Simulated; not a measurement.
## Vibrations of species on Ta(110)

Aim: bond lengths and vibrational modes of species bound on Ta(110).

Main program and level: unnamed code; DFT PBE, scalar-relativistic, plane waves, PAW; PAW set soft_1.

### Step 1. The bulk crystal behind the slab

Symmetry: Im-3m, No. 229, cubic system. Conventional cell: a = 3.310 Å, b = 3.310 Å, c = 3.310 Å, α = 90.00°, β = 90.00°, γ = 90.00°. Nearest to Ta lie 8 Ta at 2.87 Å.

### Step 2. Relaxation of the host

The host crystal is relaxed at the same level, and its volume sets the scale of the cells that follow.

Input file input.yaml:

```yaml
crystal:
  lattice:
    - [-1.655, 1.655, 1.655]
    - [1.655, -1.655, 1.655]
    - [1.655, 1.655, -1.655]
  atoms:
    - { symbol: Ta, position: [0.0, 0.0, 0.0] }
kpoints:
  mp_grid: { grid: [22, 22, 22] }
hamiltonian:
  xc: pbe
  pseudopotentials: { kind: paw, paw: { folder: soft_1 } }
scf:
  occupations: { method: methfessel_paxton, width: 0.15 }
output:
  forces: true
  stress: true
  eigenvalues: true
relax:
  adjacent_minimum: "off"
  f_tol: 0.002
  max_steps: 60
  cell: { stress_tol: 0.02 }
```

On the command line:

```
$ dft run input.yaml --threads 8 --pin off --max-ram 20480MiB --backend cpu --events-out ev --progress --plain --runs-dir out
```

Numbers of over 12 decimals in the logs are rounded to 6 here.

The program printed:

```text
The last accepted step is kept in <dir> (removed where the run ends without a failure and the disk answers)
Engine: dft, aarch64-unknown-linux-gnu
Pseudopotentials: kind: paw
Pseudopotential: Ta, paw, valence charge 13, recommended cutoff 420 eV (normal), soft_1/Ta.paw
Functional definition: PBE
  parameter kappa = 0.804
  parameter beta = 0.066725
  exchange = pbe_x(kappa = kappa, mu = beta*pi^2/3)
[...]
--- Relaxed structure (4 steps of the walk, 3 accepted, 1 SCFs on fresh bases) ---
  F+E_penalty+E_count = -9933.23207477 eV   max|allowed force component| = 0.000e0 eV/Å   (the final SCF, on the basis selected at the relaxed cell)
  cell:  # Å, volume = 18.2960 Å³
    - [-1.659963, 1.659963, 1.659963]
    - [1.659963, -1.659963, 1.659963]
    - [1.659963, 1.659963, -1.659963]
  atoms:
    - { symbol: Ta, position: [0.0, 0.0, 0.0] }
[key lines of the parts left out:]
SCF converged after 4 iterations
Free energy (F): -9933.232075 eV
Fermi energy:    18.164296 eV
P = ⅓ Tr σ = -0.0002 GPa (-0.002 kbar)
```

Wall time 4.4 s (8 threads of Arm Neoverse N1, shared host); peak memory 0.37 GiB; 29 s of CPU time.

Relaxation path:

```
step  energy less that of the first step (eV)  largest force component (eV/Å)  pressure (GPa)  volume (Å³)
   1                                   0.0000                          0.0000            1.76        18.13
   2                                   0.0064                          0.0000           -4.71        18.77
   3                                  -0.0009                          0.0000           -0.06        18.30
   4                                  -0.0009                          0.0000            0.00        18.30
  5*                                  -0.0009                          0.0000            0.00        18.30
```

Relaxation steps marked * repeat the geometry before them on a plane-wave basis chosen anew for their cell, so energy and pressure can jump there. Relaxation step 2 was tried and not accepted.

```
conventional cell, symmetrised  before  after  change
                         a (Å)   3.310  3.320  +0.3 %
                         b (Å)   3.310  3.320  +0.3 %
                         c (Å)   3.310  3.320  +0.3 %
              volume (Å³/atom)   18.13  18.30  +0.9 %
```

The relaxed structure:

```xyz
1
Lattice="-1.6600 1.6600 1.6600 1.6600 -1.6600 1.6600 1.6600 1.6600 -1.6600" Properties=species:S:1:pos:R:3 pbc="T T T"
Ta    0.0000    0.0000    0.0000
```

Numbers from this step:

* pressure: -2.48e-4 GPa
* volume per atom: 18.30 Å³
* gap on the k-mesh: 0 eV

The forces vanish by symmetry.

The cell grew by 0.9 % in volume.

### Step 3. Letting the atoms settle: N at the threefold hollow site, 1 monolayer

The slab carries N at the threefold hollow site, 1 monolayer. Its plane takes the lattice constant of the bulk relaxed at this level. The lowest layers are held, and the other atoms relax. The program lengthens the typed cell of 23.4 Å along the normal to 40.6 Å, as its cut-off of the electrostatics needs, and moves no atom.

System of this step: N at the threefold hollow site, 1 monolayer on Ta(110). The cell holds 5 atoms: 4 Ta and 1 N. Its edges and angles: a = 3.320 Å, b = 2.875 Å, c = 40.583 Å, α = 90.0°, β = 90.0°, γ = 54.7°. It derives from Ta. Vacuum lies along c.

Input file input.yaml:

```yaml
crystal:
  lattice:
    - [3.3199269426, 0.0, 0.0]
    - [1.6599634713, 2.3475393981, 0.0]
    - [0.0, 0.0, 23.4366180368]
  atoms:
    - { symbol: Ta, position: [0.5, 0.0, 0.320972] }
    - { symbol: Ta, position: [0.0, 0.0, 0.421137] }
    - { symbol: Ta, position: [0.5, 0.0, 0.521303] }
    - { symbol: Ta, position: [0.0, 0.0, 0.621468] }
    - { symbol: "N", position: [0.375, 0.25, 0.679028] }
  periodic: [true, true, false]
kpoints:
  mp_grid: { grid: [12, 12, 1] }
hamiltonian:
  xc: pbe
  pseudopotentials: { kind: paw, paw: { folder: soft_1 } }
scf:
  occupations: { method: methfessel_paxton, width: 0.15 }
output:
  forces: true
  eigenvalues: true
relax:
  adjacent_minimum: "off"
  f_tol: 0.003
  max_steps: 120
  constraints: [{ sites: [0, 1] }]
```

The program printed:

```text
Warning: crystal.periodic: the lattice vector that does not repeat stood 0.000° off the slab's normal, 23.437 Å along it as the deck builds it. The run solves the slab on a vector along the normal, 40.583 Å long, with every atom where it was (on the deck's vector they left 15.04 Å outside them, and the widest stretch free of ions among them is 2.35 Å). A fractional position that the run reports is one of the run's ce [...]
[...]
crystal.periodic: the lattice vector that does not repeat stood 0.000° off the slab's normal, 23.437 Å along it as the deck builds it. The run solves the slab on a vector along the normal, 40.583 Å long, with every atom where it was (on the deck's vector they left 15.04 Å outside them, and the widest stretch free of ions among them is 2.35 Å). A fractional position that the run reports is one of the run's cell, which [...]
[...]
Crystal: 5 atoms, lattice volume = 316.292 Å³
Basis set: ecut = 420 eV, 6189 PW (Γ), exchange–correlation on 48×40×576 points (8 copies of the dense FFT grid, shifted against one another)
Bands: 35, of which v1, the nominal top of the filled ones, is band 29 counted from 1 (28 counted from 0)
Symmetry: 2 space group operations
[...]
k-points: 43 of 144 (time reversal used)
[...]
SCF iter   1: F=—  HF=-40118.232460 eV  |F-HF|=—  |Δ(HF+E_count)|=         —  Δρ=5.24e-2  dr2=1.22e2  ethr=3.10e-3  ⟨swp⟩=11.9  Hψ=10677  notcnv=0
[...]
SCF iter  15: F=-40114.860846 eV  HF=-40114.860846 eV  |F-HF|=7.36e-9  |Δ(HF+E_count)|=   9.75e-9  S|Δr|=    0.00e0  Δρ=2.52e-7  dr2=3.51e-10  ethr=1.16e-11  ⟨swp⟩=3.4  Hψ=5273  notcnv=0
SCF 1 converged in 15 iterations: F = -40114.860846 eV  dr2 = 3.51e-10
[...]
relax step   1: F+E_penalty+E_count = -40114.86084637 eV  Δ(F+E_penalty+E_count) = +0.000e0 eV  max|allowed force component| = 5.660e0 eV/Å  Δτ_max = 0.0000 Å  (15 SCF iters, dr2 threshold 2.25e-7 eV, accepted)
[...]
SCF iter   1: F=—  HF=-40116.536250 eV  |F-HF|=—  |Δ(HF+E_count)|=         —  Δρ=1.73e-2  dr2=6.95e0  ethr=3.10e-3  ⟨swp⟩=7.6  Hψ=5776  notcnv=0  defer=25
[...]
SCF iter   7: F=-40116.217811 eV  HF=-40116.217812 eV  |F-HF|=6.54e-7  |Δ(HF+E_count)|=   5.55e-6  S|Δr|=    0.00e0  Δρ=2.28e-5  dr2=1.59e-6  ethr=4.06e-8  ⟨swp⟩=20.1  Hψ=10372  notcnv=0
SCF 2 converged in 7 iterations: F = -40116.217811 eV  dr2 = 1.59e-6
relax step   2: F+E_penalty+E_count = -40116.21781109 eV  Δ(F+E_penalty+E_count) = -1.357e0 eV  max|allowed force component| = 1.816e0 eV/Å  Δτ_max = 0.1949 Å  (7 SCF iters, dr2 threshold 1.00e-4 eV, accepted)
[...]
SCF iter   6: F=-40116.341225 eV  HF=-40116.341226 eV  |F-HF|=4.06e-7  |Δ(HF+E_count)|=   1.09e-5  S|Δr|=    0.00e0  Δρ=2.35e-5  dr2=3.18e-6  ethr=1.75e-7  ⟨swp⟩=18.1  Hψ=10918  notcnv=0
SCF 3 converged in 6 iterations: F = -40116.341225 eV  dr2 = 3.18e-6
relax step   3: F+E_penalty+E_count = -40116.34122524 eV  Δ(F+E_penalty+E_count) = -1.234e-1 eV  max|allowed force component| = 5.927e-1 eV/Å  Δτ_max = 0.1943 Å  (6 SCF iters, dr2 threshold 1.00e-4 eV, accepted)
[...]
relax step   4: F+E_penalty+E_count = -40116.36498479 eV  Δ(F+E_penalty+E_count) = -2.376e-2 eV  max|allowed force component| = 1.362e-1 eV/Å  Δτ_max = 0.2000 Å  (5 SCF iters, dr2 threshold 3.62e-5 eV, accepted)
[...]
relax step   5: F+E_penalty+E_count = -40116.37042558 eV  Δ(F+E_penalty+E_count) = -5.441e-3 eV  max|allowed force component| = 6.005e-2 eV/Å  Δτ_max = 0.0513 Å  (7 SCF iters, dr2 threshold 1.16e-6 eV, accepted)
[...]
relax step   6: F+E_penalty+E_count = -40116.37070942 eV  Δ(F+E_penalty+E_count) = -2.838e-4 eV  max|allowed force component| = 1.525e-2 eV/Å  Δτ_max = 0.0184 Å  (6 SCF iters, dr2 threshold 2.25e-7 eV, accepted)
SCF iter   1: F=—  HF=-40116.370759 eV  |F-HF|=—  |Δ(HF+E_count)|=         —  Δρ=1.64e-4  dr2=2.77e-4  ethr=2.71e-6  ⟨swp⟩=2.1  Hψ=2720  notcnv=0
[...]
SCF iter   6: F=-40116.370727 eV  HF=-40116.370727 eV  |F-HF|=6.21e-9  |Δ(HF+E_count)|=   1.58e-8  S|Δr|=    0.00e0  Δρ=3.97e-7  dr2=9.77e-10  ethr=2.63e-11  ⟨swp⟩=6.0  Hψ=5507  notcnv=0
SCF 7 converged in 6 iterations: F = -40116.370727 eV  dr2 = 9.77e-10
relax step   7: F+E_penalty+E_count = -40116.37072655 eV  Δ(F+E_penalty+E_count) = -1.713e-5 eV  max|allowed force component| = 1.360e-3 eV/Å  Δτ_max = 0.0030 Å  (6 SCF iters, accepted)
SCF converged after 6 iterations
[...]
Free energy (F): -40116.370727 eV
[...]
Internal energy: -40116.367748 eV  (E = F + TS)
E sigma→0 (E₀):  -40116.369982 eV
Entropy (-TS):   -0.002979 eV (-0.596 meV/atom)
Fermi energy:    -5.186266 eV
[...]
--- Forces (eV/Å), atoms counted from 1 ---
  atom   1  Ta     0.00000000    -0.01519154     0.44988812
  atom   2  Ta    -0.00000000     0.01517565    -0.45043865
  atom   3  Ta     0.00000000     0.00044877    -0.00046985
  atom   4  Ta     0.00000000     0.00038964     0.00135984
  atom   5  N     -0.00000000    -0.00082375    -0.00036658
  max |Σ_I F_I| component: 2.71e-5 eV/Å
--- Band table (eV; the first three rows and the last of 43) ---
  k-point 0: bands = [... 25 lower, -5.8538, -5.4802, -5.0385, -4.6643, -4.5722, -4.3201, -3.8215, -2.7456, ... 2 higher]
  k-point 1: bands = [... 25 lower, -5.6040, -5.4256, -4.9641, -4.8064, -4.5914, -4.4461, -3.9011, -2.9738, ... 2 higher]
  k-point 2: bands = [... 25 lower, -5.4167, -5.2798, -5.1093, -4.8913, -4.7077, -4.0697, -3.9773, -3.5439, ... 2 higher]
  k-point 42: bands = [... 25 lower, -6.5115, -6.2501, -5.9733, -5.4858, -4.9801, -4.7570, -3.5993, -2.7084, ... 2 higher]
--- Relaxed structure (7 steps of the walk, 7 accepted, 0 SCFs on fresh bases) ---
  F+E_penalty+E_count = -40116.37072655 eV   max|allowed force component| = 1.360e-3 eV/Å
  cell:  # Å, volume = 316.2920 Å³
    - [3.3199269426, 0.0, 0.0]
    - [1.6599634713, 2.3475393981, 0.0]
    - [0.0, 0.0, 40.583243]
  atoms:
    - { symbol: Ta, position: [0.5, 0.0, 0.185360] }
    - { symbol: Ta, position: [0.0, 0.0, 0.243204] }
    - { symbol: Ta, position: [0.495012, 0.00997687, 0.299896] }
    - { symbol: Ta, position: [-0.028989, 0.057979, 0.361201] }
    - { symbol: N, position: [0.344254, 0.311492, 0.383169] }
```

Elapsed: 90 s, on 8 threads; peak memory 1 GiB; 12 min of CPU time.

This run has no spin polarisation although its electron count is odd.

The steps of the relaxation:

```
step  energy less that of the first step (eV)  largest force component (eV/Å)
   1                                   0.0000                          5.6596
   2                                  -1.3570                          1.8164
   3                                  -1.4804                          0.5927
   4                                  -1.5041                          0.1362
   5                                  -1.5096                          0.0601
   6                                  -1.5099                          0.0152
   7                                  -1.5099                          0.0014
```

The run keeps the 2 symmetry operations that it works with, so distortions that break them were not tested.

The atoms that moved most (Å):

```
atom     dx     dy      dz  length
  N5  0.000  0.144  -0.364   0.391
 Ta4  0.000  0.136   0.094   0.165
 Ta3  0.000  0.023  -0.047   0.052
```

Final coordinates:

```
Ta N
1.0
     3.31993    0.00000    0.00000
     1.65996    2.34754    0.00000
     0.00000    0.00000   40.58324
Ta N
4 1
Cartesian
  1.6600 0.0000 7.5225
  0.0000 0.0000 9.8700
  1.6600 0.0234 12.1708
  0.0000 0.1361 14.6587
  1.6600 0.7312 15.5502
```

The largest force component left on a free atom is 1.4 meV/Å.

### Step 4. Modes of the chosen sites: N at the threefold hollow site, 1 monolayer

Only 2 sites are displaced (1 Ta and 1 N), with their periodic images, and all others stay at rest. This gives the modes that are localised on these sites for less work than the whole matrix.

input.yaml, the sections that differ from step 3:

```yaml
crystal:
  lattice:
    - [3.3199269426, 0.0, 0.0]
    - [1.6599634713, 2.3475393981, 0.0]
    - [0.0, 0.0, 40.5832434156]
  atoms:
    - { symbol: Ta, position: [0.5, 0.0, 0.1853597084] }
    - { symbol: Ta, position: [0.0, 0.0, 0.2432044898] }
    - { symbol: Ta, position: [0.4950115671, 0.0099768657, 0.2998964984] }
    - { symbol: Ta, position: [-0.0289894416, 0.0579788831, 0.3612008261] }
    - { symbol: "N", position: [0.3442540531, 0.3114918939, 0.3831687293] }
  periodic: [true, true, false]
output:
  eigenvalues: true
phonons:
  method: fd
  supercell: [1, 1, 1]
  displaced_sites: [3, 4]
  rigid_motions: translations
# kpoints, hamiltonian, scf: as in step 3
# relax: removed
```

The program printed:

```text
[...]
Crystal: 5 atoms, lattice volume = 316.292 Å³
Basis set: ecut = 420 eV, 6189 PW (Γ), exchange–correlation on 48×40×576 points (8 copies of the dense FFT grid, shifted against one another)
Bands: 35, of which v1, the nominal top of the filled ones, is band 29 counted from 1 (28 counted from 0)
Symmetry: 2 space group operations
k-points: 43 of 144 (time reversal used)
[...]
SCF iter   1: F=—  HF=-40120.287470 eV  |F-HF|=—  |Δ(HF+E_count)|=         —  Δρ=5.52e-2  dr2=6.21e1  ethr=3.10e-3  ⟨swp⟩=11.6  Hψ=10738  notcnv=0
[...]
SCF iter  14: F=-40116.370727 eV  HF=-40116.370727 eV  |F-HF|=3.57e-10  |Δ(HF+E_count)|=  8.29e-10  S|Δr|=    0.00e0  Δρ=2.56e-8  dr2=2.57e-12  ethr=1.00e-12  ⟨swp⟩=22.5  Hψ=10691  notcnv=0
SCF 1 converged in 14 iterations: F = -40116.370727 eV  dr2 = 2.57e-12
[...]
SCF iter   8: F=-40116.370686 eV  HF=-40116.370686 eV  |F-HF|=2.26e-10  |Δ(HF+E_count)|=  4.73e-10  S|Δr|=    0.00e0  Δρ=1.16e-8  dr2=3.70e-13  ethr=1.00e-12  ⟨swp⟩=11.0  Hψ=10225  notcnv=0
SCF 2 converged in 8 iterations: F = -40116.370686 eV  dr2 = 3.70e-13
[...]
SCF iter   5: F=-40116.370691 eV  HF=-40116.370691 eV  |F-HF|=1.46e-10  |Δ(HF+E_count)|=  2.76e-10  S|Δr|=    0.00e0  Δρ=1.84e-8  dr2=9.91e-13  ethr=1.00e-12  ⟨swp⟩=11.4  Hψ=10675  notcnv=0
SCF 3 converged in 5 iterations: F = -40116.370691 eV  dr2 = 9.91e-13
Symmetry: 1 space group operations
k-points: 74 of 144 (time reversal used)
[...]
SCF iter   7: F=-40116.370678 eV  HF=-40116.370678 eV  |F-HF|=1.16e-10  |Δ(HF+E_count)|=   3.28e-9  S|Δr|=    0.00e0  Δρ=4.11e-8  dr2=5.08e-12  ethr=1.00e-12  ⟨swp⟩=12.2  Hψ=19742  notcnv=0
SCF 4 converged in 7 iterations: F = -40116.370678 eV  dr2 = 5.08e-12
[...]
SCF iter   5: F=-40116.370679 eV  HF=-40116.370679 eV  |F-HF|=5.82e-11  |Δ(HF+E_count)|=  7.28e-11  S|Δr|=    0.00e0  Δρ=4.95e-9  dr2=3.92e-13  ethr=1.00e-12  ⟨swp⟩=10.8  Hψ=17677  notcnv=0
SCF 5 converged in 5 iterations: F = -40116.370679 eV  dr2 = 3.92e-13
[...]
SCF iter   8: F=-40116.370689 eV  HF=-40116.370689 eV  |F-HF|=7.28e-11  |Δ(HF+E_count)|=  2.91e-11  S|Δr|=    0.00e0  Δρ=1.02e-8  dr2=6.27e-13  ethr=1.00e-12  ⟨swp⟩=11.3  Hψ=10470  notcnv=0
SCF 6 converged in 8 iterations: F = -40116.370689 eV  dr2 = 6.27e-13
[...]
SCF iter   5: F=-40116.370686 eV  HF=-40116.370686 eV  |F-HF|=5.82e-11  |Δ(HF+E_count)|=  1.24e-10  S|Δr|=    0.00e0  Δρ=9.88e-9  dr2=3.48e-13  ethr=1.00e-12  ⟨swp⟩=10.0  Hψ=9338  notcnv=0
SCF 7 converged in 5 iterations: F = -40116.370686 eV  dr2 = 3.48e-13
[...]
SCF iter   8: F=-40116.370672 eV  HF=-40116.370672 eV  |F-HF|=2.18e-11  |Δ(HF+E_count)|=  2.62e-10  S|Δr|=    0.00e0  Δρ=1.67e-8  dr2=1.75e-12  ethr=1.00e-12  ⟨swp⟩=9.5  Hψ=15314  notcnv=0
SCF 8 converged in 8 iterations: F = -40116.370672 eV  dr2 = 1.75e-12
[...]
SCF iter   5: F=-40116.370668 eV  HF=-40116.370668 eV  |F-HF|=7.28e-12  |Δ(HF+E_count)|=  5.09e-11  S|Δr|=    0.00e0  Δρ=5.33e-9  dr2=2.61e-13  ethr=1.00e-12  ⟨swp⟩=9.0  Hψ=14517  notcnv=0
SCF 9 converged in 5 iterations: F = -40116.370668 eV  dr2 = 2.61e-13
SCF converged after 14 iterations
[...]
Free energy (F): -40116.370727 eV
[...]
Internal energy: -40116.367748 eV  (E = F + TS)
E sigma→0 (E₀):  -40116.369982 eV
Entropy (-TS):   -0.002979 eV (-0.596 meV/atom)
Fermi energy:    -5.186263 eV
[...]
--- Forces (eV/Å), atoms counted from 1 ---
  atom   1  Ta     0.00000000    -0.01519132     0.44989220
  atom   2  Ta    -0.00000000     0.01517543    -0.45045338
  atom   3  Ta     0.00000000     0.00044782    -0.00046589
  atom   4  Ta     0.00000000     0.00039405     0.00135407
  atom   5  N     -0.00000000    -0.00082596    -0.00032807
  max |Σ_I F_I| component: 1.07e-6 eV/Å
--- Band table (eV; the first three rows and the last of 43) ---
  k-point 0: bands = [... 25 lower, -5.8538, -5.4802, -5.0385, -4.6643, -4.5721, -4.3201, -3.8215, -2.7456, ... 2 higher]
  k-point 1: bands = [... 25 lower, -5.6040, -5.4255, -4.9641, -4.8064, -4.5914, -4.4461, -3.9010, -2.9738, ... 2 higher]
  k-point 2: bands = [... 25 lower, -5.4167, -5.2798, -5.1093, -4.8913, -4.7076, -4.0697, -3.9773, -3.5439, ... 2 higher]
  k-point 42: bands = [... 25 lower, -6.5115, -6.2501, -5.9733, -5.4858, -4.9801, -4.7570, -3.5993, -2.7084, ... 2 higher]
--- Phonons: 8 displaced members + reference (amplitude 0.0025 Å, Σ member SCF iterations 51) ---
  symmetry images taken by strict's conditions (phonons.symmetry_images: auto; settled by no image being taken that strict refuses)
  force constants formed among 2 of 5 sites (Ta 3, N 4); the other 3 at rest. The modes move the named sites alone.
  the frequencies, the zero-point energy and the sums are of the block with the acoustic sum rule laid on its rows. Row sums over every site: 2.5e-4 eV/Å² at the most
  transpose residual: 2.9e-4 eV/Å²
  largest component of a force at the reference: 1.4e-3 eV/Å on a named site, 4.5e-1 eV/Å on a site at rest
  frequencies among the named sites at Γ of the cell (cm⁻¹): 36.46 50.74 89.39 487.43 527.75 614.95
  unstable modes among the named sites: 0
  frequencies as built, with no sum rule (cm⁻¹): 36.46 50.74 89.39 487.43 527.74 614.95
  zero-point energy: 0.112002 eV/cell   skipped modes (ω ≤ 0): 0
  not written: the harmonic force-constant file, the file of eigenvectors (these modes' are written with the force constants), the density of states and the dispersion, which are of every site
```

It took 2.1 min on 8 threads; peak memory 1.3 GiB.

The other atoms of the cell are at rest; shares are of the kinetic energy, a minus sign marks an imaginary mode, and where like sites share a mode the one named is one choice of several. Modes of the displaced sites:

```
mode  frequency (cm⁻¹)  share of Ta (%)  share of N (%)  site with the largest share  its share (%)
   1              36.5               93               7                          Ta4             93
   2              50.7               93               7                          Ta4             93
   3              89.4               93               7                          Ta4             93
   4             487.4                7              93                           N5             93
   5             527.8                7              93                           N5             93
   6             615.0                7              93                           N5             93
```

The same force constants with another mass on the added atoms, against the natural mean mass; listed are the real modes with at least half of their motion on these atoms, followed through small steps of mass, less those that pass through avoided crossings, where the squared overlap of new and old mass-weighted patterns is under 0.8. Modes after a change of mass:

```
substitution  mode  frequency (cm⁻¹)  after (cm⁻¹)  ratio
         15N     4             487.4         472.2  1.032
         15N     5             527.8         511.2  1.032
         15N     6             615.0         595.7  1.032
```

The highest mode of the block lies at 615.0 cm⁻¹; the acoustic sum rule moved it by 0.0 cm⁻¹.

(Continued in part 2 of 2.)

[Logs are printed without paths, hosts, clocks, repeated set-up lines and the standing remarks that a program may print on its own settings, such as how far it seeks lower states.]

[Hosts, paths, dates, database ids (printed as entryN), source tags and the programs' standing remarks are cut or masked in the printed files.]
